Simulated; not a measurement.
# The 1T-SnS2 bilayer (AA) between two gates, part 4 of 4

How does the 1T-SnS2 bilayer (AA) take up charge from its gate?

Plane-wave DFT, PBEsol-D3(BJ), built-in PAW.

So far. Step 9 (Gated layer, added electrons -10×10¹³ per cm²): Against the uncharged case this takes -5.35 V.

## 12. Relaxing the charged layer, added electrons 10×10¹³ per cm² (continued)

Relaxation path:

```tsv
step	energy less that of the first step (eV)	largest force component (eV/Å)
1	0.0000	0.1587
2	-0.0015	0.1507
3	-0.0037	0.0102
4	-0.0037	0.0014
```

The atoms that moved most (Å):

```tsv
atom	dx	dy	dz	length
S1	0.000	0.000	-0.084	0.084
S3	0.000	0.000	-0.070	0.070
Sn2	0.000	0.000	-0.069	0.069
S6	0.000	0.000	0.013	0.013
```

Final coordinates:

```cif
data_structure
_symmetry_space_group_name_H-M 'P 1'
_symmetry_Int_Tables_number 1
_cell_length_a 3.6222
_cell_length_b 3.6222
_cell_length_c 45.1359
_cell_angle_alpha 90.000
_cell_angle_beta 90.000
_cell_angle_gamma 120.000
_cell_volume 512.87
loop_
_atom_site_label
_atom_site_type_symbol
_atom_site_fract_x
_atom_site_fract_y
_atom_site_fract_z
_atom_site_occupancy
S1 S 0.66667 0.33333 0.40358 1
Sn2 Sn 0.00000 0.00000 0.43667 1
S3 S 0.33333 0.66667 0.46937 1
S4 S 0.66667 0.33333 0.52907 1
Sn5 Sn 0.00000 0.00000 0.56176 1
S6 S 0.33333 0.66667 0.59485 1
```

This step gave:

- energy at zero smearing: -15443.3890 eV
- potential beyond the upper barrier and gate, less the barrier, from the Fermi level: 0.6164 eV

The relaxation took 4 steps and lowered the energy by 0.0037 eV; the largest force on the free atoms ends at 0.0014 eV/Å.

## 13. Varying the input

A run with a changed input: it repeats the earlier run at 1 × 10¹³ added electrons per cm² with scf.mixing.preconditioner to kerker_dos and kpoints.mp_grid.grid from [48, 48, 1] to [16, 16, 1].

The input, input.yaml:

```yaml
crystal:
  lattice:
    - [3.622248657, 0.0, 0.0]
    - [-1.8111243285, 3.1369593558, 0.0]
    - [0.0, 0.0, 45.1359155681]
  atoms:
    - { symbol: S, position: [0.6666666667, 0.3333333333, 0.4054420913] }
    - { symbol: Sn, position: [0.0, 0.0, 0.4381963111] }
    - { symbol: S, position: [0.3333333333, 0.6666666667, 0.4709293043] }
    - { symbol: S, position: [0.6666666667, 0.3333333333, 0.5290706957] }
    - { symbol: Sn, position: [0.0, 0.0, 0.5618036889] }
    - { symbol: S, position: [0.3333333333, 0.6666666667, 0.5945579087] }
  periodic: [true, true, false]
  symmetry: { detect: true }
total_charge: -0.011362
kpoints:
  mp_grid: { grid: [16, 16, 1] }
hamiltonian:
  xc: pbesol
  dispersion: d3bj
scf:
  occupations: { method: fermi_dirac, width: 0.02585 }
  convergence: { dr2_threshold: 1.0e-10 }
  mixing: { preconditioner: kerker_dos }
output:
  forces: true
  eigenvalues: true
  write_potential: true
  write_density: true
  volumetric_format: npy
external_charges:
  - { charge: 0, barrier: 10, axis: 3, height: 31.336, sigma: 0.25 }
  - { charge: 0.005681, axis: 3, height: 32.836, sigma: 0.5 }
  - { charge: 0, barrier: 10, axis: 3, height: 13.8, sigma: 0.25 }
  - { charge: 0.005681, axis: 3, height: 12.3, sigma: 0.5 }
```

The run is started by

```sh
dft run input.yaml --threads 4 --pin off --max-ram 12288MiB --backend cpu --events-out ev --progress --plain --runs-dir out
```

Numbers of over 12 decimals in the logs are rounded to 6 here.

Output:

```text
[...]
Crystal: 6 atoms, lattice volume = 512.872 Å³
Basis set: ecut = 420 eV, 9871 PW (Γ), exchange–correlation on 50×50×640 points (8 copies of the dense FFT grid, shifted against one another)
Bands: 33, of which v1, the nominal top of the filled ones, is band 26 counted from 1 (25 counted from 0)
Symmetry: 12 space group operations
[...]
k-points: 30 of 256
[...]
SCF iter   1: F=—  HF=-15444.004143 eV  |F-HF|=—  |Δ(HF+E_count)|=         —  Δρ=2.03e-2  dr2=2.87e0  ethr=3.10e-3  ⟨swp⟩=18.5  Hψ=9182  notcnv=0
[...]
SCF iter  17: F=-15443.103322 eV  HF=-15443.103319 eV  |F-HF|=2.77e-6  |Δ(HF+E_count)|=   1.98e-6  Δρ=4.56e-7  dr2=7.27e-11  ethr=1.00e-12  ⟨swp⟩=22.7  Hψ=10759  notcnv=0
SCF 1 converged in 17 iterations: F = -15443.103322 eV  dr2 = 7.27e-11
[...]
SCF converged after 17 iterations
Free energy (F): -15443.103322 eV
[...]
Internal energy: -15443.102655 eV  (E = F + TS)
E sigma→0 (E₀):  -15443.102989 eV
Entropy (-TS):   -0.000667 eV (-0.111 meV/atom)
Fermi energy:    -4.752081 eV
[...]
--- Forces (eV/Å), atoms and charges each counted from 1 ---
  atom   1  S      0.00000000    -0.00000000    -0.01359297
  atom   2  Sn    -0.00000000     0.00000000     0.01629889
  atom   3  S      0.00000000     0.00000000    -0.00365841
  atom   4  S     -0.00000000    -0.00000000     0.00365841
  atom   5  Sn     0.00000000    -0.00000000    -0.01629889
  atom   6  S     -0.00000000     0.00000000     0.01359297
  external charge   1     0.00000000     0.00000000     0.00021480
  external charge   2     0.00000000     0.00000000    -0.00025695
  external charge   3     0.00000000     0.00000000    -0.00021487
  external charge   4     0.00000000     0.00000000     0.00025695
  max |Σ_I F_I| component, the external charges' with the atoms': 6.84e-8 eV/Å
--- Band table (eV; the first three rows and the last of 30) ---
  k-point 0: bands = [... 22 lower, -6.4270, -6.4270, -6.3074, -6.3074, -3.9436, -3.1704, -2.5180, -2.4573, ... 3 higher]
  k-point 1: bands = [... 22 lower, -6.5185, -6.4157, -6.3875, -6.2554, -3.6890, -3.1125, -2.2708, -2.1939, ... 3 higher]
  k-point 2: bands = [... 22 lower, -6.9830, -6.3694, -6.3492, -6.2019, -3.3058, -3.1103, -1.8164, -1.6791, ... 3 higher]
  k-point 29: bands = [... 22 lower, -7.5675, -7.3182, -6.6876, -6.5649, -4.0195, -3.2509, -0.6878, -0.5373, ... 3 higher]
```

The job ended after 30 s (4 threads of Arm Neoverse V1, shared host; peak memory 1.1 GiB).

```tsv
quantity	this run	earlier run	difference
potential beyond the upper barrier and gate, less the barrier, from the Fermi level (eV)	4.749	4.742	0.0075
```

Nothing in the table moves by 0.01 in its unit. The run took 17 SCF cycles against 12.

The change did no harm here.

## 14. Results

```json
{
 "gap with uncharged gates": "1.44 eV",
 "gate voltage at 10×10¹³ holes per cm²": "-5.35 V",
 "gate voltage at 10×10¹³ electrons per cm²": "+5.33 V",
 "total capacitance near 6.5×10¹³ holes per cm²": "3.44 µF/cm²"
}
```

In words: Putting 10×10¹³ holes per cm² on the layer takes -5.35 V on the gates; how far the Fermi level moves against the bands is taken for single layers without spin and with an even electron count alone. Between the first holes and the first electrons the voltage runs over 2.28 V: the drop across the plates for that charge, plus the way of the Fermi level through the region of the 1.44 eV gap. The zero of the voltage lies where the smearing puts the uncharged Fermi level. Plates 6 Å apart on both sides would give 2.95 µF/cm² in vacuum; the computed total runs from 1.4 to 3.46 µF/cm². A value over that of the plates means that the screening charge has its centre outside the outer atoms; a low density of states works the other way. Few carriers sample few k-points, so the slopes at the lowest densities depend on the mesh and on the temperature. The gates are charged sheets behind model barriers, not atoms. Spin-orbit coupling is left out, which matters for the bands of elements this heavy. With this functional, D3(BJ) tends to leave the relaxed cell short of measured lattice constants, by some per cent.

[Logs are printed without paths, hosts, clocks, repeated set-up lines and the standing remarks that a program may print on its own settings, such as how far it seeks lower states.]

[Hosts, paths, dates, database ids (printed as entryN), source tags and the programs' standing remarks are cut or masked in the printed files.]

[Maps of the electrostatic potential energy from the program leave out the sawtooth potential of an applied field or a dipole correction, so their vacuum need not be flat; planar profiles and work functions include it.]
